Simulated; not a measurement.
# Scatterers in a linear Sb chain, part 5 of 5

Wanted: T(E), conductance and thermopower of the chain with each of a few defects.

DFT LDA, plane waves, PAW; relaxation of a chain's period (the session's first sound run).

So far, transmission at the energy nearest the Fermi level, one spin: step 5 (the open system, defect one Sb replaced by C) 2.36; step 7 (the open system, defect one atom moved sideways, not relaxed) 3.00.

### Step 10. A repeat with changed settings: output.transmission.reduced_basis = false

This step: DFT LDA, plane waves, PAW; transmission of a junction in a chain; changed: output.transmission.reduced_basis = false.

System of this step: linear Sb chain, one Sb replaced by C. The cell holds 12 atoms: 11 Sb and 1 C. Its edges and angles: a = 7.500 Å, b = 7.500 Å, c = 30.716 Å, α = 90.0°, β = 90.0°, γ = 90.0°. Regions: held atoms, 7 atoms (7 Sb); free atoms, 5 atoms (4 Sb and 1 C). Vacuum lies along a and b. The structure's axis is c.

The atoms of the transmission run (one Sb replaced by C) are kept and the input is varied, to see whether the result depends on it. The ELF is not written this time.

Input file input.yaml:

```yaml
crystal:
  lattice:
    - [7.5, 0.0, 0.0]
    - [0.0, 7.5, 0.0]
    - [0.0, 0.0, 30.7162781646]
  atoms:
    - { symbol: Sb, position: [0.5, 0.5, 0.0] }
    - { symbol: Sb, position: [0.5, 0.5, 0.086409878] }
    - { symbol: Sb, position: [0.5, 0.5, 0.172819756] }
    - { symbol: Sb, position: [0.5, 0.5, 0.259229634] }
    - { symbol: Sb, position: [0.5, 0.5, 0.3441312272] }
    - { symbol: Sb, position: [0.5, 0.5, 0.4369110671] }
    - { symbol: C, position: [0.5, 0.5, 0.5] }
    - { symbol: Sb, position: [0.5, 0.5, 0.5630889329] }
    - { symbol: Sb, position: [0.5, 0.5, 0.6558687728] }
    - { symbol: Sb, position: [0.5, 0.5, 0.740770366] }
    - { symbol: Sb, position: [0.5, 0.5, 0.827180244] }
    - { symbol: Sb, position: [0.5, 0.5, 0.913590122] }
kpoints:
  mp_grid: { grid: [1, 1, 4] }
scf:
  occupations: { method: fermi_dirac, width: 0.05 }
hamiltonian:
  xc: lda
output:
  transmission:
    e_range: [-2, 2]
    de: 0.035
    kmesh: [1, 1]
    reduced_basis: false
    leads: [[11, 0]]
  dos: { projected: true, e_range: [-4, 3] }
  write_potential: true
  write_density: true
  volumetric_format: npy
```

The run is started by

```bash
$ dft run input.yaml --threads 4 --pin off --max-ram 8192MiB --backend cpu --events-out ev --progress --plain --runs-dir out
```

Numbers of over 12 decimals in the logs are rounded to 6 here.

What it wrote:

```text
[...]
Crystal: 12 atoms, lattice volume = 1727.791 Å³
Basis set: ecut = 420 eV, 33807 PW (Γ)
Bands: 102, of which v1, the nominal top of the filled ones, is band 85 counted from 1 (84 counted from 0)
Symmetry: 16 space group operations
[...]
k-points: 3 of 4
[...]
SCF iter   1: F=—  HF=-69917.002001 eV  |F-HF|=—  |Δ(HF+E_count)|=         —  Δρ=4.41e-3  dr2=5.33e-1  ethr=1.77e-3  ⟨swp⟩=6.7  Hψ=1164  notcnv=0  defer=5
[...]
SCF iter   8: F=-69916.912852 eV  HF=-69916.912852 eV  |F-HF|=6.27e-9  |Δ(HF+E_count)|=   8.53e-8  Δρ=9.40e-7  dr2=2.04e-8  ethr=5.92e-11  ⟨swp⟩=12.3  Hψ=952  notcnv=0
SCF 1 converged in 8 iterations: F = -69916.912852 eV  dr2 = 2.04e-8
[...]
transmission: 4 of 40 steps passed
transmission: 12 of 40 steps passed
[...]
transmission: 40 of 40 steps passed
[...]
SCF converged after 8 iterations
Free energy (F): -69916.912852 eV
[...]
Internal energy: -69916.855812 eV  (E = F + TS)
E sigma→0 (E₀):  -69916.884332 eV
Entropy (-TS):   -0.057040 eV (-4.753 meV/atom)
Fermi energy:    -2.194221 eV
[...]
--- Band table (eV) ---
  k-point 0: bands = [... 81 lower, -2.6060, -2.5521, -2.5019, -2.5019, -1.7176, -1.6116, -1.6116, -1.4507, ... 13 higher]
  k-point 1: bands = [... 81 lower, -2.7639, -2.7639, -2.3164, -2.3164, -1.8133, -1.8133, -1.4384, -1.2497, ... 13 higher]
  k-point 2: bands = [... 81 lower, -2.8751, -2.8751, -2.0869, -2.0869, -2.0538, -2.0538, -1.1732, -1.0609, ... 13 higher]
--- Transmission ---
  basis      : 497 plane waves across, 40 finite elements along
  points     : 1, standing for a mesh of 1 x 1
[...]
filled         : 17.0 meV under the level at which it is neutral
    channels       : 3.000000e0 a spin
[...]
junction   : crystal 0 to crystal 0, 0.63 to 28.69 Å
    transmission   : 2.360899e0 a spin
    conductance    : 3.2471e14 S/m² at 300 K (3.2467e14 on every other energy)
[...]
resistance     : 6.5980e-4 Ω µm² beyond half of each lead's own
```

Wall time 4 min (4 threads of Intel Xeon Platinum 8375C at 2.90GHz (Ice Lake), shared host); peak memory 3.9 GiB; 15 min of CPU time.

Numbers from this step:

```yaml
energy_at_zero_smearing: -69916.8843 eV
transmission_at_the_energy_nearest_the_fermi_level_one_spin: 2.361
step_of_the_lead_s_hamiltonian: 72.8 meV
conductance_of_the_junction: 2.357 G₀
```

Transmission, one spin against energy, zero at the Fermi level:

energy (eV), transmission, one spin and a bar from the least value:
```
   -2.000       0.62 
   -1.790       0.78 ###
   -1.615       0.83 ####
   -1.405       0.91 #####
   -1.195       0.96 ######
   -0.985       1.05 #######
   -0.810       1.24 ###########
   -0.600       1.64 ##################
   -0.390       2.09 #########################
   -0.215       2.31 #############################
   -0.040       2.36 ##############################
   -0.005       2.36 ##############################
    0.205       2.29 #############################
    0.415       2.13 ##########################
    0.590       1.98 #######################
    0.800       1.83 #####################
    1.010       1.75 ####################
    1.185       1.73 ###################
    1.395       1.70 ###################
    1.605       1.61 #################
    1.815       1.39 #############
```

The open channels of the lead, one spin by energy, zero at the Fermi level:

energy (eV), open channels of the lead, one spin and a bar from the least value:
```
   -2.000       1.00 
   -1.790       3.00 ##############################
   -1.615       3.00 ##############################
   -1.405       3.00 ##############################
   -1.195       3.00 ##############################
   -0.985       3.00 ##############################
   -0.810       3.00 ##############################
   -0.600       3.00 ##############################
   -0.390       3.00 ##############################
   -0.215       3.00 ##############################
   -0.005       3.00 ##############################
    0.205       3.00 ##############################
    0.415       3.00 ##############################
    0.590       3.00 ##############################
    0.800       3.00 ##############################
    1.010       3.00 ##############################
    1.185       3.00 ##############################
    1.395       3.00 ##############################
    1.605       3.00 ##############################
    1.815       3.00 ##############################
```

It took 4 min against 37 s for the run it varies, and the conductance is 2.36 G₀ against 2.36 G₀.

The transmission at the energy nearest the Fermi level, one spin, channels at the energy nearest the Fermi level, one spin, step of the lead's Hamiltonian and conductance of the junction stay within 0.2 % plus 0.001 of the run it varies.

### Step 11. What came out

| Item | Value |
| --- | --- |
| conductance of the perfect wire | 3.00 G₀ |
| conductance, one Sb replaced by C | 2.36 G₀ |
| thermopower, one Sb replaced by C | 0.322 μV/K |
| conductance, one atom moved sideways, not relaxed | 3.00 G₀ |
| thermopower, one atom moved sideways, not relaxed | 0.00258 μV/K |

What this shows: The lowest conductance comes with one Sb replaced by C (2.36 G₀) and the highest with one atom moved sideways, not relaxed (3.00 G₀). With one Sb replaced by C, 79 % of the conductance of that run's own lead (3.00 G₀) is left. With one atom moved sideways, not relaxed, 100 % of the conductance of that run's own lead (3.00 G₀) is left, so it scatters little at the Fermi level. Transport is coherent and elastic here: the atoms are frozen, so scattering by vibrations plays no part. The free region is short: held atoms still bear up to 0.5 eV/Å after a relaxation. Spin-orbit coupling is left out, which matters for the bands of heavy atoms. In 2 runs the program finds the step of the lead's Hamiltonian too large, so longer leads may change the transmission. A cell with an odd number of electrons ran without spin; a level of the scatterer near the Fermi level could split if spin were allowed. The lead's cell of one atom keeps the chain straight and evenly spaced; a zigzag or dimerised form may lie lower.

[Logs are printed without paths, hosts, clocks, repeated set-up lines and the standing remarks that a program may print on its own settings, such as how far it seeks lower states.]

[Hosts, paths, dates, database ids (printed as entryN), source tags and the programs' standing remarks are cut or masked in the printed files.]
